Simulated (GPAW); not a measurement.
**Screening of a field by 1T-SnS2 monolayer**

Aim: the dipole that a field along the normal induces in 1T-SnS2 monolayer.

Calculated with GPAW 26.7.0; GPAW, PAW setups; layer in a repeated cell with vacuum, relaxation of atoms and in-plane cell, in the first sound run; inputs show where later runs differ.

## Step 1: The structure

The cell holds 3 atoms: 2 S and 1 Sn. Cell: a = 3.700 Å, b = 3.700 Å, c = 17.815 Å, α = 90.0°, β = 90.0°, γ = 120.0°. Vacuum lies along c.

## Step 2: Relaxing the atoms

Forces are removed first; all later runs use this geometry.

run.py

```python
import json
import numpy as np
from ase import Atoms
from ase.filters import FrechetCellFilter
from ase.optimize import BFGS
from gpaw import GPAW, PW

slab = Atoms(
    ['S', 'Sn', 'S'],
    positions=[
        [1.85000, 1.06810, 8.00000],
        [0.00000, 0.00000, 8.90758],
        [-0.00000, 2.13620, 9.81517]],
    cell=[[3.7, 0.0, 0.0], [-1.85, 3.20429, 0.0], [0.0, 0.0, 17.8152]],
    pbc=[True, True, True])

slab.calc = GPAW(mode=PW(600), xc='PBE', kpts={'size': (9, 9, 1), 'gamma': True},
                 occupations={'name': 'fermi-dirac', 'width': 0.05}, nbands='200%',
                 convergence={'density': 1e-05}, maxiter=200,
                 symmetry={'tolerance': 1e-3}, txt='slab.txt')
result = {}
# The in-plane cell is free; stress needs a cell that repeats along all three vectors
path = []
opt = BFGS(FrechetCellFilter(slab, mask=[1, 1, 0, 0, 0, 1]), maxstep=0.2)
opt.attach(lambda: path.append((slab.get_potential_energy(), slab.positions.tolist(), slab.get_forces().tolist())))
result['relaxed'] = bool(opt.run(fmax=0.02, steps=45))
result['path'] = path
result['cell'] = slab.cell.tolist()
print('in-plane lattice', slab.cell.cellpar().round(4)[[0, 1, 5]])
energy = slab.get_potential_energy()
fermi = slab.calc.get_fermi_level()
v = slab.calc.get_electrostatic_potential().mean((0, 1)) - fermi
n = slab.calc.get_pseudo_density().mean((0, 1))
L = slab.cell[2, 2]
z = np.arange(len(v)) * L / len(v)
low, high = slab.positions[:, 2].min(), slab.positions[:, 2].max()
below, above = np.interp([low - 5.8, high + 5.8], z, v)
slopes = [np.interp(x, z, np.gradient(v, z)) for x in (low - 5.8, high + 5.8)]
eps = np.array([[slab.calc.get_eigenvalues(k, s) for k in range(len(slab.calc.get_ibz_k_points()))]
                for s in range(slab.calc.get_number_of_spins())]) - fermi
top, bottom = eps[eps < 0].max(), eps[eps > 0].min()
dipole = slab.get_dipole_moment()[2]
print(f'energy {energy:.4f} eV, Fermi level {fermi:.4f} eV, dipole {dipole:.5f} e A')
print(f'potential 5.8 A off the faces, from the Fermi level: lower {below:.4f} eV, upper {above:.4f} eV')
print(f'slope of the potential there: lower {slopes[0]:.5f}, upper {slopes[1]:.5f} eV/A')
print(f'nearest levels on the mesh: {top:.4f} and {bottom:.4f} eV')
print('magnetic moment', round(slab.get_magnetic_moment(), 3))
result.update(energy=energy, fermi=fermi, dipole=dipole, below=below, above=above, slopes=slopes, edges=[top, bottom],
              z=z.tolist(), v=v.tolist(), n=n.tolist(), positions=slab.positions.tolist(),
              forces=slab.get_forces(apply_constraint=False).tolist(), moments=slab.get_magnetic_moments().tolist())
json.dump(result, open('result.json', 'w'))
```

Run with:

```sh
$ OMP_NUM_THREADS=1 OPENBLAS_NUM_THREADS=1 python run.py
```

What it wrote:

```text
Step          Energy          fmax
BFGS:    0       -9.834187        6.318934
BFGS:    1      -11.568610        3.991327
BFGS:    2      -12.697415        1.819192
BFGS:    3      -12.902780        1.030487
BFGS:    4      -12.984520        1.038503
BFGS:    5      -13.068423        1.271000
BFGS:    6      -13.188915        1.284090
BFGS:    7      -13.304914        0.925837
BFGS:    8      -13.408449        0.331562
BFGS:    9      -13.419503        0.033237
BFGS:   10      -13.419699        0.001497
in-plane lattice [  3.6961   3.6961 120.    ]
energy -13.4197 eV, Fermi level -2.3491 eV, dipole -0.00028 e A
potential 5.8 A off the faces, from the Fermi level: lower 5.9891 eV, upper 5.9900 eV
slope of the potential there: lower -0.00029, upper -0.00027 eV/A
nearest levels on the mesh: -0.8409 and 0.8118 eV
magnetic moment 0.0
```

Elapsed: 16 min, on 1 thread of Arm Neoverse N1, shared host; peak memory 0.35 GiB.

Numbers from this step:

```yaml
dipole_along_the_normal: -2.78e-4 e·Å
levels_nearest_the_fermi_level_on_the_mesh: -0.8409, 0.8118 eV from the Fermi level
```

Table of electrostatic potential energy of an electron (without an applied field's), less the Fermi level, planar mean by z:

```csv
z (Å),"electrostatic potential energy of an electron (without an applied field's), less the Fermi level, planar mean (eV)"
0,5.99
1,5.99
2,5.99
3,5.99
4,5.99
5,5.97
6,5.54
7,-3.31
8,-5.09
9,-15.6
10,-7.16
11,0.423
12,5.74
13,5.98
14,5.99
15,5.99
16,5.99
17,5.99
```

Table of pseudo valence density, planar mean by z:

```csv
z (Å),"pseudo valence density, planar mean (e/Å³)"
0.00,0
0.51,0
1.02,0
1.36,0
1.87,0
2.38,0
2.88,1.6e-6
3.39,7.6e-6
3.73,2.1e-5
4.24,1.0e-4
4.75,4.9e-4
5.26,0.00238
5.77,0.0118
6.28,0.0576
6.62,0.149
7.13,0.317
7.64,0.363
8.14,0.388
8.65,0.907
8.99,1.19
9.50,0.436
10.01,0.392
10.52,0.304
11.03,0.217
11.37,0.0946
11.88,0.0201
12.39,0.00404
12.89,8.3e-4
13.40,1.7e-4
13.91,3.6e-5
14.25,1.3e-5
14.76,2.7e-6
15.27,0
15.78,0
16.29,0
16.63,0
17.14,0
17.65,0
```

The relaxation lowered the energy of the cell by 3.59 eV (energies extrapolated to zero smearing; the optimiser's log prints free energies). The largest force left on a free atom is 0.0015 eV/Å.

## Step 3: The slab's potential

With the geometry fixed, the planar mean of the potential gives the vacuum level on each side.

This step: GPAW, PAW setups; slab in vacuum (GPAW 26.7.0).

The cell differs from the one that the last finished run ended in (c 17.815 → 18.955 Å).

run.py: that of step 2 with these lines changed.

```diff
@@ -3,4 +3,2 @@
 from ase import Atoms
-from ase.filters import FrechetCellFilter
-from ase.optimize import BFGS
 from gpaw import GPAW, PW
@@ -10,21 +8,14 @@
     positions=[
-        [1.85000, 1.06810, 8.00000],
-        [0.00000, 0.00000, 8.90758],
-        [-0.00000, 2.13620, 9.81517]],
-    cell=[[3.7, 0.0, 0.0], [-1.85, 3.20429, 0.0], [0.0, 0.0, 17.8152]],
-    pbc=[True, True, True])
+        [1.84803, 1.06696, 8.00000],
+        [0.00000, 0.00000, 9.47746],
+        [0.00000, 2.13393, 10.95492]],
+    cell=[[3.69607, 0.0, 0.0], [-1.84803, 3.20088, 0.0], [0.0, 0.0, 18.9549]],
+    pbc=[True, True, False])
 
-slab.calc = GPAW(mode=PW(600), xc='PBE', kpts={'size': (9, 9, 1), 'gamma': True},
+slab.calc = GPAW(mode=PW(400), xc='PBE', kpts={'size': (9, 9, 1), 'gamma': True},
                  occupations={'name': 'fermi-dirac', 'width': 0.05}, nbands='200%',
                  convergence={'density': 1e-05}, maxiter=200,
+                 poissonsolver={'dipolelayer': 'xy'},
                  symmetry={'tolerance': 1e-3}, txt='slab.txt')
 result = {}
-# The in-plane cell is free; stress needs a cell that repeats along all three vectors
-path = []
-opt = BFGS(FrechetCellFilter(slab, mask=[1, 1, 0, 0, 0, 1]), maxstep=0.2)
-opt.attach(lambda: path.append((slab.get_potential_energy(), slab.positions.tolist(), slab.get_forces().tolist())))
-result['relaxed'] = bool(opt.run(fmax=0.02, steps=45))
-result['path'] = path
-result['cell'] = slab.cell.tolist()
-print('in-plane lattice', slab.cell.cellpar().round(4)[[0, 1, 5]])
 energy = slab.get_potential_energy()
```

What it wrote:

```text
energy -13.2674 eV, Fermi level -2.5704 eV, dipole 0.00035 e A
potential 5.8 A off the faces, from the Fermi level: lower 5.9945 eV, upper 5.9915 eV
slope of the potential there: lower -0.00009, upper 0.00009 eV/A
nearest levels on the mesh: -0.8391 and 0.8101 eV
magnetic moment 0.0
```

It took 61 s on 1 thread; peak memory 0.19 GiB.

This step gave:

```
dipole along the normal                    : 3.54e-4 e·Å
levels nearest the Fermi level on the mesh : -0.8391, 0.8101 eV from the Fermi level
upper work function                        : 5.991 eV
lower work function                        : 5.994 eV
upper ionisation energy                    : 6.831 eV
```

Electrostatic potential energy of an electron (without an applied field's), less the Fermi level, planar mean against z:

```csv
z (Å),"electrostatic potential energy of an electron (without an applied field's), less the Fermi level, planar mean (eV)"
0.0,5.99
0.5,5.99
1.0,5.99
1.5,5.99
2.0,5.99
2.5,5.99
3.0,5.99
3.5,5.99
4.0,5.99
4.5,5.99
5.0,5.99
5.5,5.98
6.0,5.92
6.5,5.63
7.0,4.25
7.5,-1.72
8.0,-13.0
8.5,-5.64
9.0,-8.68
9.5,-15.9
10.0,-7.80
10.5,-6.16
11.0,-12.5
11.5,-0.809
12.0,4.49
12.5,5.67
13.0,5.92
13.5,5.98
14.0,5.99
14.5,5.99
15.0,5.99
15.5,5.99
16.0,5.99
16.5,5.99
17.0,5.99
17.5,5.99
18.0,5.99
18.5,5.99
```

Pseudo valence density, planar mean against z:

z (Å), pseudo valence density, planar mean (e/Å³) and a bar from the least value:
```
     0.00       0.00 
     0.42       0.00 
     1.05       0.00 
     1.47       0.00 
     2.11       0.00 
     2.53       0.00 
     2.95       0.00 
     3.58       0.00 
     4.00       0.00 
     4.63       0.00 
     5.05       0.00 
     5.48       0.00 
     6.11       0.01 
     6.53       0.02 #
     7.16       0.14 ####
     7.58       0.30 #########
     8.00       0.30 #########
     8.64       0.39 ############
     9.06       0.60 ##################
     9.69       0.99 ##############################
    10.11       0.42 #############
    10.74       0.37 ###########
    11.16       0.31 #########
    11.58       0.22 #######
    12.22       0.04 #
    12.64       0.01 
    13.27       0.00 
    13.69       0.00 
    14.11       0.00 
    14.74       0.00 
    15.16       0.00 
    15.80       0.00 
    16.22       0.00 
    16.64       0.00 
    17.27       0.00 
    17.69       0.00 
    18.32       0.00 
    18.74       0.00
```

The layer is gapped, so the Fermi level lies somewhere inside the gap, set by smearing and numerics, and these work functions are no property of the material; the band edges below the vacuum level are. The potential is flat to 9.0e-5 eV/Å where it is read, so the vacuum is wide enough.

## Step 4: Field on

A uniform field along the normal polarises the slab; the atoms stay fixed, so this is the electronic response alone.

run.py: that of step 3 with these lines changed.

```diff
@@ -4,2 +4,3 @@
 from gpaw import GPAW, PW
+from gpaw.external import ConstantElectricField
 
@@ -18,2 +19,3 @@
                  poissonsolver={'dipolelayer': 'xy'},
+                 external=ConstantElectricField(-0.2, [0, 0, 1]),
                  symmetry={'tolerance': 1e-3}, txt='slab.txt')
```

What it wrote:

```text
energy -13.2736 eV, Fermi level -2.5721 eV, dipole -0.06224 e A
potential 5.8 A off the faces, from the Fermi level: lower 5.5191 eV, upper 6.4713 eV
slope of the potential there: lower -0.00004, upper 0.00008 eV/A
nearest levels on the mesh: -0.8384 and 0.8102 eV
magnetic moment 0.0
```

It took 4.1 min on 1 thread; peak memory 0.27 GiB.

This step gave:

| Quantity | Value |
| --- | --- |
| dipole along the normal | -0.06224 e·Å |
| levels nearest the Fermi level on the mesh | -0.8384, 0.8102 eV from the Fermi level |
| potential below the slab, the applied field's own ramp left out | 5.519 eV from the Fermi level |
| potential above the slab, the applied field's own ramp left out | 6.471 eV from the Fermi level |

Electrostatic potential energy of an electron (without an applied field's), less the Fermi level, planar mean against z:

z (Å), electrostatic potential energy of an electron (without an applied field's), less the Fermi level, planar mean (eV) and a bar from the least value:
```
      0.0        6.0 #############################
      0.5        5.5 #############################
      1.0        5.5 #############################
      1.5        5.5 #############################
      2.0        5.5 #############################
      2.5        5.5 #############################
      3.0        5.5 #############################
      3.5        5.5 #############################
      4.0        5.5 #############################
      4.5        5.5 #############################
      5.0        5.5 #############################
      5.5        5.5 #############################
      6.0        5.4 #############################
      6.5        5.2 ############################
      7.0        3.8 ##########################
      7.5       -2.1 ###################
      8.0      -13.2 ####
      8.5       -5.8 ##############
      9.0       -8.8 ##########
      9.5      -15.9 
     10.0       -7.7 ###########
     10.5       -6.0 #############
     11.0      -12.2 #####
     11.5       -0.4 #####################
     12.0        4.9 ############################
     12.5        6.1 ##############################
     13.0        6.4 ##############################
     13.5        6.5 ##############################
     14.0        6.5 ##############################
     14.5        6.5 ##############################
     15.0        6.5 ##############################
     15.5        6.5 ##############################
     16.0        6.5 ##############################
     16.5        6.5 ##############################
     17.0        6.5 ##############################
     17.5        6.5 ##############################
     18.0        6.5 ##############################
     18.5        6.5 ##############################
```

Force by atom:

```csv
atom,x (eV/Å),y (eV/Å),z (eV/Å),size
S1,0.0000,0.0000,0.0320,0.0320
Sn2,0.0000,0.0000,-0.0722,0.0722
S3,0.0000,0.0000,0.0400,0.0400
```

The dipole is now -0.0622 e Å, against 3.5e-4 in the run without a field.

## Step 5: Field on

run.py: that of step 4 with these lines changed.

```diff
@@ -19,3 +19,3 @@
                  poissonsolver={'dipolelayer': 'xy'},
-                 external=ConstantElectricField(-0.2, [0, 0, 1]),
+                 external=ConstantElectricField(-0.1, [0, 0, 1]),
                  symmetry={'tolerance': 1e-3}, txt='slab.txt')
```

What it wrote:

```text
energy -13.2690 eV, Fermi level -2.5710 eV, dipole -0.03112 e A
potential 5.8 A off the faces, from the Fermi level: lower 5.7556 eV, upper 6.2316 eV
slope of the potential there: lower -0.00005, upper 0.00007 eV/A
nearest levels on the mesh: -0.8386 and 0.8104 eV
magnetic moment 0.0
```

The job ended after 3.8 min (1 thread; peak memory 0.27 GiB).

Numbers from this step:

| Property | Result |
| --- | --- |
| dipole along the normal | -0.03112 e·Å |
| levels nearest the Fermi level on the mesh | -0.8386, 0.8104 eV from the Fermi level |
| potential below the slab, the applied field's own ramp left out | 5.756 eV from the Fermi level |
| potential above the slab, the applied field's own ramp left out | 6.232 eV from the Fermi level |

Electrostatic potential energy of an electron (without an applied field's), less the Fermi level, planar mean against z:

```csv
z (Å),"electrostatic potential energy of an electron (without an applied field's), less the Fermi level, planar mean (eV)"
0.0,5.99
0.5,5.76
1.0,5.76
1.5,5.76
2.0,5.76
2.5,5.76
3.0,5.76
3.5,5.76
4.0,5.76
4.5,5.75
5.0,5.75
5.5,5.74
6.0,5.68
6.5,5.40
7.0,4.04
7.5,-1.90
8.0,-13.1
8.5,-5.73
9.0,-8.72
9.5,-15.9
10.0,-7.75
10.5,-6.06
11.0,-12.3
11.5,-0.624
12.0,4.71
12.5,5.91
13.0,6.16
13.5,6.22
14.0,6.23
14.5,6.23
15.0,6.23
15.5,6.23
16.0,6.23
16.5,6.23
17.0,6.23
17.5,6.23
18.0,6.23
18.5,6.23
```

The dipole is now -0.0311 e Å, against 3.5e-4 in the run without a field.

## Step 6: In a field

run.py: that of step 5 with these lines changed.

```diff
@@ -19,3 +19,3 @@
                  poissonsolver={'dipolelayer': 'xy'},
-                 external=ConstantElectricField(-0.1, [0, 0, 1]),
+                 external=ConstantElectricField(-0.05, [0, 0, 1]),
                  symmetry={'tolerance': 1e-3}, txt='slab.txt')
```

What it wrote:

```text
energy -13.2678 eV, Fermi level -2.5704 eV, dipole -0.01556 e A
potential 5.8 A off the faces, from the Fermi level: lower 5.8738 eV, upper 6.1118 eV
slope of the potential there: lower -0.00006, upper 0.00007 eV/A
nearest levels on the mesh: -0.8391 and 0.8101 eV
magnetic moment 0.0
```

Elapsed: 2.3 min, on 1 thread; peak memory 0.27 GiB.

## Step 7: In a field

run.py: that of step 6 with these lines changed.

```diff
@@ -19,3 +19,3 @@
                  poissonsolver={'dipolelayer': 'xy'},
-                 external=ConstantElectricField(-0.05, [0, 0, 1]),
+                 external=ConstantElectricField(0.05, [0, 0, 1]),
                  symmetry={'tolerance': 1e-3}, txt='slab.txt')
```

What it wrote:

```text
energy -13.2678 eV, Fermi level -2.5704 eV, dipole 0.01556 e A
potential 5.8 A off the faces, from the Fermi level: lower 6.1118 eV, upper 5.8738 eV
slope of the potential there: lower -0.00007, upper 0.00006 eV/A
nearest levels on the mesh: -0.8391 and 0.8101 eV
magnetic moment 0.0
```

Wall time 2.4 min (1 thread); peak memory 0.27 GiB.

## Step 8: Field on

run.py: that of step 7 with these lines changed.

```diff
@@ -19,3 +19,3 @@
                  poissonsolver={'dipolelayer': 'xy'},
-                 external=ConstantElectricField(0.05, [0, 0, 1]),
+                 external=ConstantElectricField(0.1, [0, 0, 1]),
                  symmetry={'tolerance': 1e-3}, txt='slab.txt')
```

What it wrote:

```text
energy -13.2690 eV, Fermi level -2.5710 eV, dipole 0.03112 e A
potential 5.8 A off the faces, from the Fermi level: lower 6.2316 eV, upper 5.7556 eV
slope of the potential there: lower -0.00007, upper 0.00005 eV/A
nearest levels on the mesh: -0.8386 and 0.8104 eV
magnetic moment 0.0
```

It took 2.3 min on 1 thread; peak memory 0.27 GiB.

The electrostatic potential energy of an electron (without an applied field's), less the Fermi level, planar mean by z:

```csv
z (Å),"electrostatic potential energy of an electron (without an applied field's), less the Fermi level, planar mean (eV)"
0.0,5.99
0.5,6.23
1.0,6.23
1.5,6.23
2.0,6.23
2.5,6.23
3.0,6.23
3.5,6.23
4.0,6.23
4.5,6.23
5.0,6.23
5.5,6.21
6.0,6.15
6.5,5.86
7.0,4.46
7.5,-1.54
8.0,-12.8
8.5,-5.55
9.0,-8.64
9.5,-15.9
10.0,-7.85
10.5,-6.25
11.0,-12.6
11.5,-0.991
12.0,4.28
12.5,5.45
13.0,5.69
13.5,5.74
14.0,5.75
14.5,5.75
15.0,5.76
15.5,5.76
16.0,5.76
16.5,5.76
17.0,5.76
17.5,5.76
18.0,5.76
18.5,5.76
```

The dipole is now 0.0311 e Å, against 3.5e-4 in the run without a field.

(Continued in part 2 of 2.)

[Logs are printed without paths, hosts, clocks, repeated set-up lines and the standing remarks that a program may print on its own settings, such as how far it seeks lower states.]

[Hosts, paths, dates, database ids (printed as entryN), source tags and the programs' standing remarks are cut or masked in the printed files.]
